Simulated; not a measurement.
# Simulated STM of Al(111)-(√3×√3)R30°-Gd surface alloy

What would an STM show on Al(111)-(√3×√3)R30°-Gd surface alloy at several biases?

Calculated with an electronic-structure code; plane-wave DFT, PBE-D3(BJ), built-in PAW, in the first sound run; inputs show where later runs differ.

## (1) The structure

The cell holds 12 atoms: 11 Al and 1 Gd. Cell: a = 4.960 Å, b = 4.960 Å, c = 25.515 Å, α = 90.0°, β = 90.0°, γ = 60.0°. Vacuum lies along c.

## (2) Relaxing the slab

The structure is relaxed first, because levels and dipoles at a surface follow the positions of the outer atoms.

Contents of input.yaml:

```yaml
crystal:
  lattice:
    - [4.9602167291, 0.0, 0.0]
    - [2.4801083646, 4.2956736957, 0.0]
    - [0.0, 0.0, 25.5148057707]
  atoms:
    - { symbol: Al, position: [0.0, 0.0, 0.3331399062] }
    - { symbol: Al, position: [0.33333333, 0.33333333, 0.3331399062] }
    - { symbol: Al, position: [0.66666667, 0.66666667, 0.3331399062] }
    - { symbol: Al, position: [0.0, 0.66666667, 0.4247835037] }
    - { symbol: Al, position: [0.33333333, 0.0, 0.4247835037] }
    - { symbol: Al, position: [0.66666667, 0.33333333, 0.4247835037] }
    - { symbol: Al, position: [0.0, 0.33333333, 0.5164271011] }
    - { symbol: Al, position: [0.33333333, 0.66666667, 0.5164271011] }
    - { symbol: Al, position: [0.66666667, 0.0, 0.5164271011] }
    - { symbol: Al, position: [0.0, 0.0, 0.6080706986] }
    - { symbol: Al, position: [0.33333333, 0.33333333, 0.6080706986] }
    - { symbol: Gd, position: [0.66666667, 0.66666667, 0.6668600938], spin: 7.0 }
magnetization:
  spin_polarized: true
kpoints:
  mp_grid: { grid: [7, 7, 1] }
hamiltonian:
  xc: pbe
  dispersion: d3bj
scf:
  occupations: { method: fermi_dirac, width: 0.1 }
  convergence: { dr2_threshold: 1.0e-08 }
efield:
  axis: 3
  dipole_correction: true
  ramp_position: 0.97
  ramp_width: 0.06
relax:
  f_tol: 0.015
  max_steps: 90
  constraints: [{ sites: [0, 1, 2, 3, 4, 5] }]
output:
  write_potential: true
  write_density: true
  volumetric_format: npy
```

Started as:

```sh
> dft run input.yaml --threads 4 --pin off --max-ram 6144MiB --backend cpu --events-out ev --progress --plain --runs-dir out
```

Numbers of over 12 decimals in the logs are rounded to 6 here.

The log of the run:

```text
Engine: dft, x86_64-unknown-linux-gnu
Pseudopotentials: kind: paw
Pseudopotential: Al, paw, valence charge 3, recommended cutoff 420 eV (normal), Al.paw
Pseudopotential: Gd, paw, valence charge 18, recommended cutoff 420 eV (normal), Gd.paw
Functional definition: PBE
  parameter kappa = 0.804
  parameter beta = 0.066725
  exchange = pbe_x(kappa = kappa, mu = beta*pi^2/3)
  correlation = pbe_c(beta = beta)
Crystal: 12 atoms, lattice volume = 543.656 Å³
Basis set: ecut = 420 eV, 10603 PW (Γ), exchange–correlation on 72×72×360 points (8 copies of the dense FFT grid, shifted against one another)
Bands: 41, of which v1, the nominal top of the filled ones, is band 26 counted from 1 (25 counted from 0)
Symmetry: 6 space group operations
k-points: 8 of 49 (time reversal used)
Non-local potential: Al, projectors of the file, l = 0: 2, l = 1: 2, l = 2: 1
Non-local potential: Gd, projectors of the file, l = 0: 3, l = 1: 2, l = 2: 2, l = 3: 3
PAW form: soft (Blöchl's): semilocal exchange-correlation on the pseudo side does not see the compensation charge
PAW one-centre angular grid: Al, 110 points (default); XC on 64 Gauss nodes
PAW one-centre angular grid: Gd, 590 points (default); XC on 64 Gauss nodes
Initial density: superposition of atomic densities (neutral atoms: chi_scale 0, normalization atom)
Starting moments: Σ|m| = 7 μB on 1 of 12 sites
Initial wavefunctions: pseudopotential atomic-orbital guess
Functional: x = pbe(κ = 0.804, μ = 0.219515), c = pbe(β = 0.066725)
SCF iter   1: F=—  HF=-15248.997724 eV  |F-HF|=—  |Δ(HF+E_count)|=         —  Δρ=1.15e-2 (↑9.53e-3 ↓1.15e-2)  dr2=2.94e1  dr2_m=1.19e-1  M=6.915 μB ∫|m|=6.947 μB  β_m=1.00  ethr=3.10e-3  p=0.000 e·Å  D=3.56e-9 V/Å  ΔV_dip=-0.00 eV  dr2_dipole=5.24e0  V_vac-E_F(+/−)=6.24/6.24 eV  ⟨swp⟩=9.4  Hψ=3890  notcnv=0
Mixer restart at iter 1: flushing history
efield: sawtooth ramp at fractional position 0.9700 (set: `efield.ramp_position`, or a place that a band, a saddle search or an elastic batch's reference lends), width 0.0600; the density the first Hamiltonian is built on has a dipole p = 0.000 e·Å; the dipole correction subtracts the counter field D = 3.56e-9 V/Å, which shifts the + side's vacuum level by -0.00 eV against the − side's; the planar-averaged density in the ramp window peaks in size at 5.1e-8 e/Å³
preconditioner: auto → LDOS  [metal: Δε(μ)=0.009 eV  Ē_g=5.862 eV  σ=0.100 eV  W_gap=0.02  n_scr=68 (ndim 8)  ℏωp=10.4 eV  f_vac=0.467  D(μ)=9.39/eV (n_scr^D=68)]
spin=Collinear: LDOS preconditioning applied to the charge; magnetization (m = ρ↑ − ρ↓) channel mixes plain (no charge-response kernel on spin).
SCF iter   2: F=—  HF=-15247.148581 eV  |F-HF|=—  |Δ(HF+E_count)|=    1.85e0  Δρ=7.64e-3 (↑7.64e-3 ↓6.60e-3)  dr2=1.31e1  dr2_m=8.05e-3  M=6.877 μB ∫|m|=6.938 μB  β_m=0.49  ethr=3.10e-3  p=0.159 e·Å  D=5.28e-2 V/Å  ΔV_dip=-1.35 eV  dr2_dipole=1.86e0  V_vac-E_F(+/−)=4.35/5.70 eV  ⟨swp⟩=4.6  Hψ=1556  notcnv=0  defer=3
density mixer auto → msr1: a metal under ldos (density of states about μ 1.61 of a free-electron gas's, 68 screened modes)
SCF iter   3: F=—  HF=-15246.173621 eV  |F-HF|=—  |Δ(HF+E_count)|=   9.75e-1  Δρ=6.35e-3 (↑6.35e-3 ↓5.80e-3)  dr2=6.27e0  dr2_m=1.46e-1  M=6.996 μB ∫|m|=7.081 μB  β_m=0.54  ethr=3.10e-3  p=0.394 e·Å  D=1.31e-1 V/Å  ΔV_dip=-3.35 eV  dr2_dipole=5.04e0  V_vac-E_F(+/−)=1.40/4.75 eV  ⟨swp⟩=11.9  Hψ=3011  notcnv=0  defer=4
SCF iter   4: F=—  HF=-15246.050763 eV  |F-HF|=—  |Δ(HF+E_count)|=   1.23e-1  Δρ=2.41e-3 (↑2.32e-3 ↓2.41e-3)  dr2=3.32e-1  dr2_m=1.83e-2  M=7.080 μB ∫|m|=7.151 μB  β_m=0.66  ethr=3.10e-3  p=0.263 e·Å  D=8.75e-2 V/Å  ΔV_dip=-2.23 eV  dr2_dipole=2.57e-1  V_vac-E_F(+/−)=2.25/4.48 eV  ⟨swp⟩=7.1  Hψ=1276  notcnv=0  defer=1
SCF iter   5: F=—  HF=-15246.101506 eV  |F-HF|=—  |Δ(HF+E_count)|=   5.07e-2  Δρ=1.21e-3 (↑1.21e-3 ↓6.76e-4)  dr2=3.61e-1  dr2_m=2.12e-3  M=7.283 μB ∫|m|=7.350 μB  β_m=0.67  ethr=6.50e-4  p=0.246 e·Å  D=8.18e-2 V/Å  ΔV_dip=-2.09 eV  dr2_dipole=3.00e-1  V_vac-E_F(+/−)=2.20/4.28 eV  ⟨swp⟩=3.4  Hψ=917  notcnv=0  defer=2
SCF iter   6: F=—  HF=-15246.119465 eV  |F-HF|=—  |Δ(HF+E_count)|=   1.80e-2  Δρ=1.06e-3 (↑1.06e-3 ↓3.82e-4)  dr2=2.89e-1  dr2_m=1.34e-3  M=7.438 μB ∫|m|=7.505 μB  β_m=0.67  ethr=6.50e-4  p=0.219 e·Å  D=7.29e-2 V/Å  ΔV_dip=-1.86 eV  dr2_dipole=1.98e-1  V_vac-E_F(+/−)=2.28/4.14 eV  ⟨swp⟩=2.7  Hψ=785  notcnv=0  defer=1
SCF iter   7: F=—  HF=-15246.117439 eV  |F-HF|=—  |Δ(HF+E_count)|=   2.03e-3  Δρ=4.08e-4 (↑4.08e-4 ↓3.18e-4)  dr2=1.24e-1  dr2_m=6.84e-5  M=7.608 μB ∫|m|=7.679 μB  β_m=0.75  ethr=5.67e-4  p=0.192 e·Å  D=6.41e-2 V/Å  ΔV_dip=-1.63 eV  dr2_dipole=7.66e-2  V_vac-E_F(+/−)=2.42/4.06 eV  ⟨swp⟩=2.4  Hψ=824  notcnv=0  defer=1
SCF iter   8: F=—  HF=-15246.110670 eV  |F-HF|=—  |Δ(HF+E_count)|=   6.77e-3  Δρ=1.52e-4 (↑1.52e-4 ↓1.37e-4)  dr2=5.00e-4  dr2_m=8.74e-5  M=7.600 μB ∫|m|=7.673 μB  β_m=0.86  ethr=2.43e-4  p=0.169 e·Å  D=5.61e-2 V/Å  ΔV_dip=-1.43 eV  dr2_dipole=2.95e-6  V_vac-E_F(+/−)=2.62/4.05 eV  ⟨swp⟩=2.2  Hψ=778  notcnv=0
SCF iter   9: F=—  HF=-15246.113012 eV  |F-HF|=—  |Δ(HF+E_count)|=   2.34e-3  Δρ=5.71e-5 (↑5.71e-5 ↓3.66e-5)  dr2=6.15e-5  dr2_m=8.77e-6  M=7.562 μB ∫|m|=7.636 μB  β_m=0.93  ethr=9.81e-7  p=0.168 e·Å  D=5.58e-2 V/Å  ΔV_dip=-1.42 eV  dr2_dipole=2.60e-5  V_vac-E_F(+/−)=2.64/4.06 eV  ⟨swp⟩=4.1  Hψ=1499  notcnv=0
SCF iter  10: F=—  HF=-15246.113203 eV  |F-HF|=—  |Δ(HF+E_count)|=   1.92e-4  Δρ=4.59e-5 (↑4.59e-5 ↓2.44e-5)  dr2=8.16e-5  dr2_m=3.01e-6  M=7.557 μB ∫|m|=7.631 μB  β_m=0.81  ethr=1.21e-7  p=0.166 e·Å  D=5.51e-2 V/Å  ΔV_dip=-1.41 eV  dr2_dipole=3.93e-5  V_vac-E_F(+/−)=2.65/4.06 eV  ⟨swp⟩=3.3  Hψ=1257  notcnv=0
SCF iter  11: F=—  HF=-15246.113225 eV  |F-HF|=—  |Δ(HF+E_count)|=   2.16e-5  Δρ=2.01e-5 (↑2.01e-5 ↓1.33e-5)  dr2=3.28e-5  dr2_m=8.01e-7  M=7.555 μB ∫|m|=7.629 μB  β_m=0.71  ethr=1.21e-7  p=0.166 e·Å  D=5.51e-2 V/Å  ΔV_dip=-1.41 eV  dr2_dipole=1.69e-5  V_vac-E_F(+/−)=2.65/4.06 eV  ⟨swp⟩=2.2  Hψ=1041  notcnv=0
SCF iter  12: F=—  HF=-15246.113232 eV  |F-HF|=—  |Δ(HF+E_count)|=   6.73e-6  Δρ=7.80e-6 (↑7.80e-6 ↓5.47e-6)  dr2=2.58e-6  dr2_m=1.58e-7  M=7.552 μB ∫|m|=7.627 μB  β_m=0.86  ethr=6.43e-8  p=0.166 e·Å  D=5.51e-2 V/Å  ΔV_dip=-1.41 eV  dr2_dipole=1.63e-6  V_vac-E_F(+/−)=2.65/4.06 eV  ⟨swp⟩=2.2  Hψ=833  notcnv=0
[...]
SCF iter   4: F=—  HF=-15246.595269 eV  |F-HF|=—  |Δ(HF+E_count)|=   3.29e-4  Δρ=6.42e-5 (↑6.42e-5 ↓4.40e-5)  dr2=1.07e-4  dr2_m=6.34e-6  M=7.391 μB ∫|m|=7.503 μB  β_m=0.73  ethr=9.76e-6  p=0.156 e·Å  D=5.18e-2 V/Å  ΔV_dip=-1.32 eV  dr2_dipole=6.27e-5  V_vac-E_F(+/−)=2.61/3.93 eV  ⟨swp⟩=2.1  Hψ=1044  notcnv=0
SCF iter   5: F=—  HF=-15246.595293 eV  |F-HF|=—  |Δ(HF+E_count)|=   2.43e-5  Δρ=3.46e-5 (↑2.02e-5 ↓3.46e-5)  dr2=2.20e-5  dr2_m=1.86e-6  M=7.392 μB ∫|m|=7.504 μB  β_m=0.78  ethr=2.10e-7  p=0.155 e·Å  D=5.14e-2 V/Å  ΔV_dip=-1.31 eV  dr2_dipole=4.82e-6  V_vac-E_F(+/−)=2.62/3.93 eV  ⟨swp⟩=2.1  Hψ=1108  notcnv=0
SCF iter   6: F=—  HF=-15246.595301 eV  |F-HF|=—  |Δ(HF+E_count)|=   7.94e-6  Δρ=2.19e-5 (↑2.19e-5 ↓6.65e-6)  dr2=4.91e-6  dr2_m=7.60e-7  M=7.393 μB ∫|m|=7.505 μB  β_m=0.74  ethr=4.31e-8  p=0.154 e·Å  D=5.12e-2 V/Å  ΔV_dip=-1.31 eV  dr2_dipole=1.46e-6  V_vac-E_F(+/−)=2.62/3.93 eV  ⟨swp⟩=2.0  Hψ=1164  notcnv=0
SCF iter   7: F=—  HF=-15246.595300 eV  |F-HF|=—  |Δ(HF+E_count)|=   5.19e-7  Δρ=8.41e-6 (↑8.41e-6 ↓7.38e-6)  dr2=1.71e-6  dr2_m=2.29e-7  M=7.394 μB ∫|m|=7.505 μB  β_m=0.86  ethr=9.63e-9  p=0.154 e·Å  D=5.11e-2 V/Å  ΔV_dip=-1.30 eV  dr2_dipole=5.18e-7  V_vac-E_F(+/−)=2.62/3.93 eV  ⟨swp⟩=2.0  Hψ=966  notcnv=0
SCF iter   8: F=—  HF=-15246.595301 eV  |F-HF|=—  |Δ(HF+E_count)|=   4.27e-7  Δρ=6.52e-6 (↑6.52e-6 ↓2.55e-6)  dr2=4.04e-7  dr2_m=4.24e-8  M=7.395 μB ∫|m|=7.506 μB  β_m=0.72  ethr=3.35e-9  p=0.153 e·Å  D=5.11e-2 V/Å  ΔV_dip=-1.30 eV  dr2_dipole=8.17e-9  V_vac-E_F(+/−)=2.63/3.93 eV  ⟨swp⟩=2.0  Hψ=1141  notcnv=0
SCF iter   9: F=—  HF=-15246.595301 eV  |F-HF|=—  |Δ(HF+E_count)|=   1.51e-7  Δρ=8.58e-7 (↑6.68e-7 ↓8.58e-7)  dr2=3.07e-8  dr2_m=1.55e-9  M=7.395 μB ∫|m|=7.506 μB  β_m=0.86  ethr=7.92e-10  p=0.153 e·Å  D=5.11e-2 V/Å  ΔV_dip=-1.30 eV  dr2_dipole=1.33e-8  V_vac-E_F(+/−)=2.63/3.93 eV  ⟨swp⟩=2.0  Hψ=1115  notcnv=0
SCF iter  10: F=—  HF=-15246.595301 eV  |F-HF|=—  |Δ(HF+E_count)|=   1.42e-8  Δρ=4.00e-7 (↑4.00e-7 ↓2.75e-7)  dr2=5.41e-9  dr2_m=8.92e-11  M=7.395 μB ∫|m|=7.506 μB  β_m=0.82  ethr=6.01e-11  p=0.153 e·Å  D=5.11e-2 V/Å  ΔV_dip=-1.30 eV  dr2_dipole=2.01e-9  V_vac-E_F(+/−)=2.63/3.93 eV  ⟨swp⟩=2.1  Hψ=1129  notcnv=0
SCF iter  11: F=-15246.595301 eV  HF=-15246.595301 eV  |F-HF|=8.17e-10  |Δ(HF+E_count)|=   2.53e-9  Δρ=5.55e-7 (↑1.45e-7 ↓5.55e-7)  dr2=1.12e-9  dr2_m=5.35e-10  M=7.395 μB ∫|m|=7.506 μB  ethr=1.06e-11  p=0.153 e·Å  D=5.11e-2 V/Å  ΔV_dip=-1.30 eV  dr2_dipole=6.73e-11  V_vac-E_F(+/−)=2.63/3.93 eV  ⟨swp⟩=7.6  Hψ=4477  notcnv=0
SCF 7 converged in 11 iterations: F = -15246.595301 eV  dr2 = 1.12e-9
relax step   7: F+E_penalty+E_count = -15246.59530073 eV  Δ(F+E_penalty+E_count) = -2.767e-3 eV  max|allowed force component| = 1.155e-2 eV/Å  Δτ_max = 0.0514 Å  (11 SCF iters, accepted)
NSCF: frozen V_eff on 8 k-points
the band table was solved once a step of the walk had ended and its energy, with any forces and stress, was formed, with the checks that follow a solve (3623 applications of the Hamiltonian). They found nothing against the state; the energy, forces and stress were not computed again (output.eigenvalues in the input reference)
WARN: The output density's exchange-correlation potential varies sharply where the density is thin. Do not read a vacuum level from v_tot or v_xc, or from such a field of the output density. On a cell that repeats whose density bears no net charge and no dipole along the vacuum's axis use v_es (v_loc + v_h of the components); under efield.dipole_correction with no amplitude use v_es + v_field, which holds any externa [...]
SCF converged after 11 iterations
Magnetization: 7.3948 μB (29.1974 up, 21.8026 down)
Absolute magnetization: 7.5080 μB (∫|ρ↑−ρ↓|, with the PAW one-centre terms)
Spin contamination: 0.2510 ħ² per cell (⟨S²⟩ above its minimum at these occupations)
Per-site moments (μB) at R_I (Å): [(0.0054187, 1.181310), (0.0054187, 1.181310), (0.017681, 1.181310), (0.00516775, 1.143390), (0.00516775, 1.143390), (0.00516775, 1.143390), (0.0020833, 1.124290), (0.0020833, 1.124290), (0.0020833, 1.124290), (0.00662618, 1.124290), (0.00662618, 1.124290), (6.988516, 1.221752)]
Free energy (F): -15246.595301 eV
Harris-Foulkes:  -15246.595301 eV  (|F-HF|=8.17e-10)
Internal energy: -15246.325461 eV  (E = F + TS)
E sigma→0 (E₀):  -15246.460381 eV
Entropy (-TS):   -0.269840 eV (-22.487 meV/atom)
Fermi energy:    1.480748 eV
Dipole field:    D = 0.051084 V/Å  (p = 0.153479 e·Å, saw-weighted, corrected)
Work function:   Φ+ = 2.6257 eV   Φ− = 3.9291 eV
Levels:          The Fermi level and band energies are counted from a zero that moves with the ramp; work functions are not
--- Per-component energies (eV) ---
  E_band       = -319.984703
  E_kinetic    = 649.627984
  E_local      = -20529.675653  (includes V_loc(G=0)·N_el)
  E_nonlocal   = 409.223155
  E_hartree    = 9932.744081
  E_xc         = -666.752483
  E_vxc        = -566.603097  (∫ρ·V_xc dr)
  E_paw        = -11592.626283  (= ΣΔE_a)
  E_vpaw       = -147.022618  (= ΣTr[D̂ρ^β])
  E_aug_tail   = -0.000024  (compensation charges beyond the density's cutoff)
  E_efield     = 0.003920  (sawtooth field / dipole correction)
  E_vefield    = -1.024835  (∫n·V_field dr)
  E_ewald      = 6554.431061
  E_disp       = -3.301219  (pairwise vdW)
  E_smearing   = -0.269840  (= −TS)
  E_closure    = 0.000000  (closes the sum)
  Σ components = -15246.595301   (vs F -15246.595301, Δ=0.00e0)
--- Forces (eV/Å), atoms counted from 1 ---
  atom   1  Al     0.00000000     0.00000000     0.14711929
  atom   2  Al     0.00000000     0.00000000     0.14711929
  atom   3  Al     0.00000000     0.00000000     0.07607730
  atom   4  Al     0.01491043    -0.00000000    -0.12241242
  atom   5  Al    -0.00745521     0.01291281    -0.12241242
  atom   6  Al    -0.00745521    -0.01291281    -0.12241242
  atom   7  Al    -0.00065089     0.00112738     0.00453422
  atom   8  Al     0.00130179    -0.00000000     0.00453422
  atom   9  Al    -0.00065089    -0.00112738     0.00453422
  atom  10  Al    -0.00000000    -0.00000000    -0.00256686
  atom  11  Al     0.00000000     0.00000000    -0.00256686
  atom  12  Gd    -0.00000000    -0.00000000    -0.01154868
  max |Σ_I F_I| component: 1.10e-6 eV/Å
--- Band table (eV; the first three rows and the last of 16) ---
  k-point 0 ↑: bands = [... 22 lower, -1.0576, -1.0576, -0.6094, -0.4420, -0.4420, -0.0691, 0.4662, 0.4662, ... 11 higher]
  k-point 1 ↑: bands = [... 22 lower, -0.8874, -0.6173, -0.4292, -0.2018, 0.2310, 0.5952, 0.6585, 0.7891, ... 11 higher]
  k-point 2 ↑: bands = [... 22 lower, -1.2531, -0.6647, -0.6109, 0.4459, 0.8184, 0.9667, 1.2944, 1.4562, ... 11 higher]
  k-point 7 ↓: bands = [... 22 lower, 1.6346, 1.9869, 2.0376, 2.0550, 2.0664, 2.0726, 2.0816, 2.1565, ... 11 higher]
--- Relaxed structure (7 steps of the walk, 7 accepted, 0 SCFs on fresh bases) ---
  F+E_penalty+E_count = -15246.59530073 eV   max|allowed force component| = 1.155e-2 eV/Å
  atoms:
    - { symbol: Al, position: [0.0, 0.0, 0.333140] }
    - { symbol: Al, position: [0.333333, 0.333333, 0.333140] }
    - { symbol: Al, position: [0.666667, 0.666667, 0.333140] }
    - { symbol: Al, position: [1.6666666935449825e-9, 0.666667, 0.424784] }
    - { symbol: Al, position: [0.333333, 1.6666666750412655e-9, 0.424784] }
    - { symbol: Al, position: [0.666667, 0.333333, 0.424784] }
    - { symbol: Al, position: [-0.00950438, 0.342838, 0.512642] }
    - { symbol: Al, position: [0.342838, 0.666667, 0.512642] }
    - { symbol: Al, position: [0.666667, -0.00950438, 0.512642] }
    - { symbol: Al, position: [-2.138768577962334e-18, 0, 0.596835] }
    - { symbol: Al, position: [0.333333, 0.333333, 0.596835] }
    - { symbol: Gd, position: [0.666667, 0.666667, 0.626455] }
```

Wall time 65 s (4 threads of Intel Xeon Platinum 8488C (Sapphire Rapids), shared host); peak memory 1.1 GiB; 4 min of CPU time.

The steps of the relaxation:

| step | energy less that of the first step (eV) | largest force component (eV/Å) |
| --- | --- | --- |
| 1 | 0.0000 | 0.8149 |
| 2 | -0.1474 | 0.6419 |
| 3 | -0.2634 | 0.4978 |
| 4 | -0.3594 | 0.3846 |
| 5 | -0.4330 | 0.2578 |
| 6 | -0.4793 | 0.0804 |
| 7 | -0.4821 | 0.0115 |

Forces are held to the 6 operations that the run works with; a distortion that breaks them can't arise in this run.

The atoms that moved most (Å):

| atom | dx | dy | dz | length |
| --- | --- | --- | --- | --- |
| Gd12 | 0.000 | 0.000 | -1.031 | 1.031 |
| Al11 | 0.000 | 0.000 | -0.287 | 0.287 |
| Al10 | 0.000 | 0.000 | -0.287 | 0.287 |
| Al8 | 0.047 | 0.000 | -0.097 | 0.107 |
| Al7 | -0.024 | 0.041 | -0.097 | 0.107 |
| Al9 | -0.024 | -0.041 | -0.097 | 0.107 |

This step gave:

- energy at zero smearing: -15246.4604 eV
- total moment: 7.395 μB
- work function, upper face: 2.626 eV
- work function, lower face: 3.929 eV
- dipole along the normal: 0.1535 e·Å
- step between the vacuum levels: -1.303 eV

Site moment by atom:

| atom | site moment (μB) |
| --- | --- |
| Al1 | 0.01 |
| Al2 | 0.01 |
| Al3 | 0.02 |
| Al4 | 0.01 |
| Al5 | 0.01 |
| Al6 | 0.01 |
| Al7 | 0.00 |
| Al8 | 0.00 |
| Al9 | 0.00 |
| Al10 | 0.01 |
| Al11 | 0.01 |
| Gd12 | 6.99 |

The relaxation took 7 steps and lowered the energy by 0.48 eV; the largest force on the free atoms ends at 0.012 eV/Å.

The work function of the upper face is 2.63 eV.

(Continued in part 2 of 3.)

[Logs are printed without paths, hosts, clocks, repeated set-up lines and the standing remarks that a program may print on its own settings, such as how far it seeks lower states.]

[Hosts, paths, dates, database ids (printed as entryN), source tags and the programs' standing remarks are cut or masked in the printed files.]
